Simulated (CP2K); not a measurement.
# Near-edge X-ray absorption of imidazole monohydrate by TDDFT

Where do the core excitations of imidazole monohydrate lie (N K edge), and which settings decide that?

Calculated with CP2K 2026.2; linear-response TDDFT with core-valence separation, all-electron GAPW.

This is a report of a sequence of runs, with most program output left out.

## Step 1: The starting structure

Bond lengths: C1–C2 1.374 Å, C2–N3 1.367 Å, N3–C4 1.366 Å, C1–N5 1.373 Å, C4–N5 1.315 Å, C1–H7 1.083 Å, C2–H8 1.081 Å, N3–H9 1.011 Å, C4–H10 1.082 Å, O6–H11 0.969 Å, O6–H12 0.982 Å. Angles: C1–C2–N3 105.1°, C1–C2–H8 132.5°, N3–C2–H8 122.4°, C2–C1–N5 110.7°, C2–C1–H7 127.8°, N5–C1–H7 121.4°, C2–N3–C4 107.5°, C2–N3–H9 126.6°, C4–N3–H9 125.9°, N3–C4–N5 111.5°, N3–C4–H10 122.5°, N5–C4–H10 126.0°, C1–N5–C4 105.2°, H11–O6–H12 100.4°.

## Step 2: Geometry

The start structure is a rough guess, built from the bonding pattern.

Input file run.inp:

```
&GLOBAL
  PROJECT mol
  RUN_TYPE GEO_OPT
  PRINT_LEVEL LOW
  PREFERRED_DIAG_LIBRARY SCALAPACK
&END GLOBAL
&MOTION
  &GEO_OPT
    OPTIMIZER BFGS
    MAX_ITER 160
    MAX_FORCE 1.0E-3
    RMS_FORCE 6.0E-4
    MAX_DR 2.0E-2
    RMS_DR 1.0E-2
  &END GEO_OPT
&END MOTION
&FORCE_EVAL
  &DFT
    BASIS_SET_FILE_NAME BASIS_MOLOPT_UZH
    POTENTIAL_FILE_NAME POTENTIAL_UZH
    CHARGE 0
    &MGRID
      CUTOFF 320
      REL_CUTOFF 40
    &END MGRID
    &SCF
      EPS_SCF 1.0E-6
      MAX_SCF 60
    &END SCF
    &XC
      &XC_FUNCTIONAL PBE
      &END XC_FUNCTIONAL
    &END XC
  &END DFT
  &SUBSYS
    &CELL
      ABC 13 13 13
      PERIODIC XYZ
    &END CELL
    &TOPOLOGY
      &CENTER_COORDINATES
      &END CENTER_COORDINATES
    &END TOPOLOGY
    &COORD
      C    -0.599600   -0.850200   -0.485100
      C    -0.254800   -0.436200   -1.749400
      N     0.463900    0.712100   -1.564700
      C     0.524100    0.946100   -0.220100
      N    -0.110200    0.016900    0.460700
      O     0.151500   -0.440600    3.155000
      H    -1.171600   -1.726300   -0.205700
      H    -0.449800   -0.846300   -2.730000
      H     0.879400    1.286300   -2.285700
      H     1.041600    1.799800    0.198400
      H    -0.738900   -0.069000    3.246500
      H     0.264500   -0.392800    2.180200
    &END COORD
    &KIND C
      BASIS_SET TZV2P-MOLOPT-PBE-GTH-q4
      POTENTIAL GTH-PBE-q4
    &END KIND
    &KIND N
      BASIS_SET TZV2P-MOLOPT-PBE-GTH-q5
      POTENTIAL GTH-PBE-q5
    &END KIND
    &KIND O
      BASIS_SET TZV2P-MOLOPT-PBE-GTH-q6
      POTENTIAL GTH-PBE-q6
    &END KIND
    &KIND H
      BASIS_SET TZV2P-MOLOPT-PBE-GTH-q1
      POTENTIAL GTH-PBE-q1
    &END KIND
  &END SUBSYS
&END FORCE_EVAL
```

The run is started by

```console
$ OMP_NUM_THREADS=2 cp2k.psmp -i run.inp -o run.out
```

The job ended after 4.3 min (2 threads of Arm Neoverse V1, shared host; peak memory 1.2 GiB).

The optimisation converged. Bond lengths (Å): C1–C2 1.377, C1–N5 1.383, C2–N3 1.383, N3–C4 1.369, C4–N5 1.325, C–H 1.083 to 1.085, N–H 1.014, O–H 0.970 to 0.992.

## Step 3: N K edge, PBEh(45%), aug-cc-pVDZ

These atoms are excited: N3 (bonded to 2 C and H) and N5 (bonded to 2 C, takes 1 H bond).

Input file run.inp:

```
&GLOBAL
  PROJECT mol
  RUN_TYPE ENERGY
  PRINT_LEVEL LOW
  PREFERRED_DIAG_LIBRARY SCALAPACK
&END GLOBAL
&FORCE_EVAL
  &DFT
    BASIS_SET_FILE_NAME EMSL_BASIS_SETS
    POTENTIAL_FILE_NAME POTENTIAL
    AUTO_BASIS RI_XAS MEDIUM
    CHARGE 0
    &MGRID
      CUTOFF 300
      REL_CUTOFF 50
      NGRIDS 5
    &END MGRID
    &QS
      METHOD GAPW
    &END QS
    &POISSON
      PERIODIC NONE
      PSOLVER WAVELET
    &END POISSON
    &SCF
      SCF_GUESS ATOMIC
      EPS_SCF 1.0E-07
      MAX_SCF 60
    &END SCF
    &XC
      &XC_FUNCTIONAL
        &HYB_GGA_XC_PBEH
          _BETA 0.45
        &END HYB_GGA_XC_PBEH
      &END XC_FUNCTIONAL
      &HF
        FRACTION 0.45
        &MEMORY
          MAX_MEMORY 4800
        &END MEMORY
      &END HF
    &END XC
    &XAS_TDP
      &DONOR_STATES
        DEFINE_EXCITED BY_INDEX
        ATOM_LIST 3 5
        STATE_TYPES 1s 1s
        N_SEARCH 6
        LOCALIZE
      &END DONOR_STATES
      TAMM_DANCOFF T
      N_EXCITED 24
      GRID N 150 200
      &KERNEL
        RI_REGION 3
        &XC_FUNCTIONAL
          &HYB_GGA_XC_PBEH
            _BETA 0.45
          &END HYB_GGA_XC_PBEH
        &END XC_FUNCTIONAL
        &EXACT_EXCHANGE
          FRACTION 0.45
        &END EXACT_EXCHANGE
      &END KERNEL
    &END XAS_TDP
    &LOCALIZE
    &END LOCALIZE
  &END DFT
  &SUBSYS
    &CELL
      ABC 15 15 15
      PERIODIC NONE
    &END CELL
    &TOPOLOGY
      &CENTER_COORDINATES
      &END CENTER_COORDINATES
    &END TOPOLOGY
    &COORD
      C    -0.561488   -0.872872   -0.539992
      C    -0.250760   -0.437179   -1.808250
      N     0.473518    0.726306   -1.624286
      C     0.576031    0.943359   -0.276829
      N    -0.046108   -0.006462    0.406841
      O     0.112269   -0.442492    3.239034
      H    -1.113959   -1.759800   -0.250443
      H    -0.470709   -0.829281   -2.793357
      H     0.869430    1.304746   -2.357207
      H     1.112103    1.785388    0.147422
      H    -0.733328   -0.126600    3.594726
      H     0.033001   -0.285114    2.262340
    &END COORD
    &KIND C
      BASIS_SET aug-cc-pVDZ
      POTENTIAL ALL
    &END KIND
    &KIND N
      BASIS_SET aug-cc-pVDZ
      POTENTIAL ALL
    &END KIND
    &KIND O
      BASIS_SET aug-cc-pVDZ
      POTENTIAL ALL
    &END KIND
    &KIND H
      BASIS_SET aug-cc-pVDZ
      POTENTIAL ALL
    &END KIND
  &END SUBSYS
&END FORCE_EVAL
```

It took 1.7 min on 2 threads; peak memory 2.5 GiB; 2.9 min of CPU time.

192 basis functions. The leading line of an atom is its first one with 35 % of the strongest within 2.5 eV of its lowest line over the strength cut. The first lines with a strength over 0.0015, states within 0.01 eV together:

```
                              atom  energy (eV)  states  strength, one atom
          N3 (bonded to 2 C and H)       398.23       1              0.0358
                                         399.37       1              0.0160
                                         402.02       1              0.0022
                                         402.08       1              0.0031
                                         402.44       1              0.0020
                                         402.90       1              0.0032
                                         403.19       1              0.0288
N5 (bonded to 2 C, takes 1 H bond)       395.91       1              0.0499
                                         398.69       1              0.0023
                                         399.54       1              0.0025
                                         401.52       1              0.0106
                                         401.58       1              0.0040
                                         401.93       1              0.0024
                                         402.00       1              0.0032
```

On this uncorrected scale the thresholds (GW2X ionisation energy less its shift, from the run below) lie at N3 402.6 and N5 400.7 eV; lines above them are discretised continuum.

Broadened with Gaussians of full width 0.5 eV, alike atoms added (oscillator strength per eV; rows of zeros left out):

```
E (eV)    sum     N3     N5
395.25  0.001  0.000  0.001
395.50  0.015  0.000  0.015
395.75  0.070  0.000  0.070
396.00  0.085  0.000  0.085
396.25  0.026  0.000  0.026
396.50  0.002  0.000  0.002
397.75  0.005  0.005  0.000
398.00  0.037  0.037  0.000
398.25  0.067  0.067  0.000
398.50  0.034  0.031  0.003
398.75  0.008  0.004  0.004
399.00  0.009  0.007  0.002
399.25  0.028  0.025  0.002
399.50  0.030  0.025  0.005
399.75  0.011  0.006  0.004
400.00  0.002  0.000  0.002
400.25  0.001  0.000  0.001
401.00  0.002  0.000  0.002
401.25  0.015  0.001  0.013
401.50  0.033  0.003  0.030
401.75  0.031  0.006  0.025
402.00  0.029  0.011  0.018
402.25  0.027  0.010  0.016
402.50  0.020  0.007  0.013
402.75  0.034  0.013  0.021
403.00  0.065  0.042  0.022
403.25  0.072  0.056  0.017
403.50  0.046  0.029  0.016
403.75  0.031  0.019  0.011
```

## Step 4: GW2X correction, N K edge

Changed: GW2X switched on. The orbitals of the earlier run with this functional and basis are copied in, so most of the SCF is skipped.

run.inp, as its differences from that of step 3:

```diff
@@ -25,3 +25,3 @@
     &SCF
-      SCF_GUESS ATOMIC
+      SCF_GUESS RESTART
       EPS_SCF 1.0E-07
@@ -64,2 +64,4 @@
       &END KERNEL
+      &GW2X
+      &END GW2X
     &END XAS_TDP
```

Run time: 33 s. Hardware: 2 threads; peak memory 2.5 GiB; 57 s of CPU time.

The closing ENERGY line (-300.880 Ha) differs from the SCF total energy (-302.376 Ha); it is printed after the GW2X step and isn't used here.

Against PBEh(45%) in aug-cc-pVDZ, the leading lines move by +4.96 eV (N3, to 403.19) and +4.79 eV (N5, to 400.70).

```
atom  GW2X shift (eV)  core ionisation energy (eV)  leading line (eV)  term value (eV)
  N3             4.95                       407.59             403.19             4.40
  N5             4.79                       405.46             400.70             4.76
```

## Step 5: Another functional, N K edge

Changed: functional from PBEh(45%) to PBE.

run.inp, as its differences from that of step 3:

```diff
@@ -31,12 +31,5 @@
       &XC_FUNCTIONAL
-        &HYB_GGA_XC_PBEH
-          _BETA 0.45
-        &END HYB_GGA_XC_PBEH
+        &PBE
+        &END PBE
       &END XC_FUNCTIONAL
-      &HF
-        FRACTION 0.45
-        &MEMORY
-          MAX_MEMORY 4800
-        &END MEMORY
-      &END HF
     &END XC
@@ -56,9 +49,5 @@
         &XC_FUNCTIONAL
-          &HYB_GGA_XC_PBEH
-            _BETA 0.45
-          &END HYB_GGA_XC_PBEH
+          &PBE
+          &END PBE
         &END XC_FUNCTIONAL
-        &EXACT_EXCHANGE
-          FRACTION 0.45
-        &END EXACT_EXCHANGE
       &END KERNEL
```

Elapsed: 78 s, on 2 threads; peak memory 1.7 GiB; 2 min of CPU time.

For N3 and N5 the rule picks another line of the list in the two runs, so no shift is given.

## Step 6: Another basis, N K edge

Changed: basis from aug-cc-pVDZ to 6-311G**.

run.inp, as its differences from that of step 3:

```diff
@@ -92,3 +92,3 @@
     &KIND C
-      BASIS_SET aug-cc-pVDZ
+      BASIS_SET 6-311G**
       POTENTIAL ALL
@@ -96,3 +96,3 @@
     &KIND N
-      BASIS_SET aug-cc-pVDZ
+      BASIS_SET 6-311G**
       POTENTIAL ALL
@@ -100,3 +100,3 @@
     &KIND O
-      BASIS_SET aug-cc-pVDZ
+      BASIS_SET 6-311G**
       POTENTIAL ALL
@@ -104,3 +104,3 @@
     &KIND H
-      BASIS_SET aug-cc-pVDZ
+      BASIS_SET 6-311G**
       POTENTIAL ALL
```

The job ended after 64 s (2 threads; peak memory 1.8 GiB).

Against PBEh(45%) in aug-cc-pVDZ, the leading lines move by -0.34 eV (N3, to 397.89) and -0.43 eV (N5, to 395.48). The next line of N3 over the strength cut lies 1.40 eV higher, against 1.14.

```
                              atom  energy (eV)  states  strength, one atom
          N3 (bonded to 2 C and H)       397.89       1              0.0368
                                         399.29       1              0.0224
                                         402.30       1              0.0025
                                         402.61       1              0.0097
N5 (bonded to 2 C, takes 1 H bond)       395.48       1              0.0525
                                         398.38       1              0.0024
                                         400.55       1              0.0074
                                         401.15       1              0.0086
```

## Step 7: The N K edge level by level

```
           level  exact exchange (%)  N3 (eV)  N5 (eV)
             PBE                   0  382.38*  381.27*
       PBEh(45%)                  45   398.23   395.91
PBEh(45%) + GW2X                  45   403.19   400.70
```

Leading lines; a star marks one with a weaker line over the strength cut below it.

## Step 8: What came out

- N 1s ionisation energy, PBEh(45%) + GW2X: N3 407.59 and N5 405.46 eV
- N K edge, leading lines, PBEh(45%) + GW2X: N3 403.19 eV and N5 400.70 eV

What this shows: At PBEh(45%) + GW2X the leading lines run from N5 (bonded to 2 C, takes 1 H bond) to N3 (bonded to 2 C and H) over 2.49 eV. Lines are vertical, at one geometry, with no vibrational structure. GW2X ionisation energies and lines can be off by 1 to 2 eV either way, and a good line position may hide errors that cancel. These values hold no scalar relativity, about 0.2 eV for N 1s. Rydberg lines, and the discretised continuum above threshold, depend on the basis and the box. This is one low-energy arrangement of the cluster, relaxed without a dispersion correction; others exist.

[Logs are printed without paths, hosts, clocks, repeated set-up lines and the standing remarks that a program may print on its own settings, such as how far it seeks lower states.]

[Hosts, paths, dates, database ids (printed as entryN), source tags and the programs' standing remarks are cut or masked in the printed files.]
